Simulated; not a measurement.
# What other settings do to the phonons of Rb2Pt (built on the sites of a database entry of Li2Pd)

Aim: a phonon run on Rb2Pt (built on the sites of a database entry of Li2Pd) at the usual settings, then tests of other inputs against it.

Method: DFT LDA, scalar-relativistic, plane waves, norm-conserving pseudopotentials.

Report form: the programs' logs are mostly left out.

The structure was built from a prototype and need not be the compound's stable phase.

### 1. Set-up

Symmetry: P6/mmm, No. 191, hexagonal system. Conventional cell: a = 5.401 Å, b = 5.401 Å, c = 3.200 Å, α = 90.00°, β = 90.00°, γ = 120.00°. Rb has 5 Rb at 3.12 to 3.20 Å and 6 Pt at 3.50 Å nearest. Nearest to Pt lie 2 Pt at 3.20 Å and 12 Rb at 3.50 Å. Farther neighbours are not listed.

### 2. Modes at Γ

The cell comes from relaxations at this level that are not shown. The zone centre comes first: it holds the modes that light can see, as far as symmetry allows. No field response is asked, since the mesh shows no gap.

File input.yaml:

```yaml
crystal:
  lattice:
    - [5.4012730199, -2.6522e-06, 0.0]
    - [-2.7006342131, 4.6776409741, 0.0]
    - [0.0, 0.0, 3.199767396]
  atoms:
    - { symbol: Rb, position: [0.3333333333, 0.6666666667, 0.5] }
    - { symbol: Rb, position: [0.6666666667, 0.3333333333, 0.5] }
    - { symbol: Pt, position: [0.0, 0.0, 0.0] }
kpoints:
  mp_grid: { grid: [9, 9, 16] }
hamiltonian:
  xc: lda
  pseudopotentials: { kind: nc }
scf:
  occupations: { method: methfessel_paxton, width: 0.2 }
output:
  eigenvalues: true
phonons:
  method: dfpt
```

Command:

```console
> dft run input.yaml --threads 8 --pin off --max-ram 14336MiB --backend cpu --events-out ev --progress --plain --runs-dir out
```

Wall time 74 s (8 threads of Arm Neoverse V2, shared host); peak memory 4.9 GiB.

Numbers from this step:

| Quantity | Value |
| --- | --- |
| volume per atom | 26.95 Å³ |
| gap on the k-mesh | 0 eV |
| sum-rule residual before enforcement | 2.18e-4 eV/Å² |
| point group | 6/mmm |
| highest optical mode at the zone centre (no LO-TO term) | 137.1 cm⁻¹ |
| lowest optical zone-centre mode | -34.61 cm⁻¹ |

Patterns of degenerate modes are one choice out of their space. The modes at Γ (shares of kinetic energy by element, %) (negative means imaginary):

| mode | frequency (cm⁻¹) | symmetry | Rb % | Pt % |
| --- | --- | --- | --- | --- |
| 1 | -34.6 | B1g | 100 | 0 |
| 2 | 0.0 | acoustic | 47 | 53 |
| 3 | 0.0 | acoustic | 47 | 53 |
| 4 | 0.0 | acoustic | 47 | 53 |
| 5 | 46.1 | A2u | 53 | 47 |
| 6 | 63.6 | E1u | 53 | 47 |
| 7 | 63.6 | E1u | 53 | 47 |
| 8 | 137.1 | E2g | 100 | 0 |
| 9 | 137.1 | E2g | 100 | 0 |

Displacements in mode 1 (-34.6 cm⁻¹), the largest set to 1:
```
Rb1  0.00  0.00  1.00
Rb2  0.00  0.00 -1.00
Pt3  0.00  0.00  0.00
```

Displacements in mode 5 (46.1 cm⁻¹), the largest set to 1:
```
Rb1  0.00  0.00 -1.00
Rb2  0.00  0.00 -1.00
Pt3  0.00  0.00  0.88
```

Before it was imposed, the acoustic sum rule was missed by 2.2e-4 eV/Å². Small misses are needed for a sound result but don't prove that mesh and cutoff are converged. The lowest optical mode is imaginary, 34.6i cm⁻¹, so the energy falls along it.

### 3. The dispersion

Stability and thermal properties need the whole zone. Linear response on a 2×2×2 q mesh gives force constants as far as a supercell of that size would.

input.yaml, the sections that differ from step 2:

```yaml
kpoints:
  mp_grid: { grid: [10, 10, 16] }
phonons:
  method: dfpt
  qmesh: [2, 2, 2]
  temperatures: { t_max: 1000, t_step: 50 }
  qpath:
    path:
      - [[0.0, 0.0, 0.0], [0.5, 0.0, 0.0], [0.33333333, 0.33333333, 0.0], [0.0, 0.0, 0.0], [0.0, 0.0, 0.5], [0.5, 0.0, 0.5], [0.33333333, 0.33333333, 0.5], [0.0, 0.0, 0.5]]
      - [[0.5, 0.0, 0.5], [0.5, 0.0, 0.0]]
      - [[0.33333333, 0.33333333, 0.5], [0.33333333, 0.33333333, 0.0]]
    npoints: 10
# crystal, hamiltonian, scf, output: as in step 2
```

It took 4.7 min on 8 threads; peak memory 4.6 GiB; 37 min of CPU time.

This step gave:

```
sum-rule residual before enforcement                    : 1.96e-4 eV/Å²
lowest frequency on the path                            : -69.91 cm⁻¹
highest frequency on the path or at a solved wavevector : 148.1 cm⁻¹
highest optical mode at the zone centre (no LO-TO term) : 136.9 cm⁻¹
lowest optical zone-centre mode                         : -34.67 cm⁻¹
lowest mode on the q mesh (acoustic modes at Γ apart)   : -69.91 cm⁻¹
```

Frequencies (cm⁻¹) solved at each irreducible wavevector; negative means imaginary. Frequencies by wavevector, by row:

| q in reciprocal lattice units | star | mode 1 | mode 2 | mode 3 | mode 4 | mode 5 | mode 6 | mode 7 | mode 8 | mode 9 |
| --- | --- | --- | --- | --- | --- | --- | --- | --- | --- | --- |
| 0 0 0 | 1 | -34.7 | 0 | 0 | 0 | 46.1 | 63.6 | 63.6 | 136.9 | 136.9 |
| 0 0 -0.5 | 1 | -67.5 | 8.1 | 8.1 | 65 | 65 | 123 | 124.2 | 124.2 | 148.1 |
| 0 -0.5 0 | 3 | -24.6 | 2.8 | 26.6 | 32 | 41.5 | 61.4 | 80.3 | 124.5 | 140.7 |
| 0 -0.5 -0.5 | 3 | -69.9 | -27.3 | 67.1 | 67.2 | 67.3 | 108.4 | 127.1 | 130.4 | 137.5 |

Symmetry leaves 4 wavevectors to solve. The lowest mode among them, the acoustic zeros apart, lies at q = (0, -0.5, -0.5) and is imaginary, 69.9i cm⁻¹, so the energy falls along it.

### 4. Test: fixed occupations

The change under test: fixed occupations. Fixed occupations suit insulators. Against the base run the input also has a cap on SCF iterations.

Changes to input.yaml since step 3:

```diff
@@ -15,3 +15,4 @@
 scf:
-  occupations: { method: methfessel_paxton, width: 0.2 }
+  occupations: { method: fixed }
+  max_iter: 70
 output:
```

Run time: 2.4 min. Hardware: 8 threads; peak memory 8 GiB.

The run ended with an error after its SCF cycle had converged; no result of it is taken.

The fault put into the input: fixed occupations on a metal.

### 5. Test: symmetry off

The change under test: symmetry off. The result should not change, only the cost. Against the base run the input also has no q mesh and a 9×9×16 k mesh.

File input.yaml:

```yaml
crystal:
  lattice:
    - [5.4012730199, -2.6522e-06, 0.0]
    - [-2.7006342131, 4.6776409741, 0.0]
    - [0.0, 0.0, 3.199767396]
  atoms:
    - { symbol: Rb, position: [0.3333333333, 0.6666666667, 0.5] }
    - { symbol: Rb, position: [0.6666666667, 0.3333333333, 0.5] }
    - { symbol: Pt, position: [0.0, 0.0, 0.0] }
  symmetry: { detect: false }
kpoints:
  mp_grid: { grid: [9, 9, 16] }
hamiltonian:
  xc: lda
  pseudopotentials: { kind: nc }
scf:
  occupations: { method: methfessel_paxton, width: 0.2 }
output:
  eigenvalues: true
phonons:
  method: dfpt
```

It took 3.5 min on 8 threads; peak memory 11 GiB.

The run was cut off at the time limit after its SCF cycle had converged; no result of it is taken.

### 6. Outcome

```yaml
highest_optical_mode_at_the_zone_centre_no_lo_to_term_base: 137 cm⁻¹
lowest_optical_zone_centre_mode_base: -34.7 cm⁻¹
```

In words: With fixed occupations the run ended with an error: fixed occupations on a metal. With symmetry off the run was stopped at its time limit after 208 s, which says nothing on the setting. The base run itself has imaginary modes: it ran to its end, but the structure is not a minimum. The q mesh stands for a supercell only 6.4 Å across, so branches between the solved wavevectors are rough. With no gap, or one that is small against the smearing, the frequencies hang on the k mesh and the smearing, most of all near Kohn anomalies. Spin-orbit coupling is left out, which can matter for the heavy elements here. The starting cell was built on a prototype and not taken from a measurement, so the phase need not exist. These are harmonic frequencies at zero temperature: anharmonic shifts, linewidths and thermal expansion are left out.

[Logs are printed without paths, hosts, clocks, repeated set-up lines and the standing remarks that a program may print on its own settings, such as how far it seeks lower states.]

[Hosts, paths, dates, database ids (printed as entryN), source tags and the programs' standing remarks are cut or masked in the printed files.]
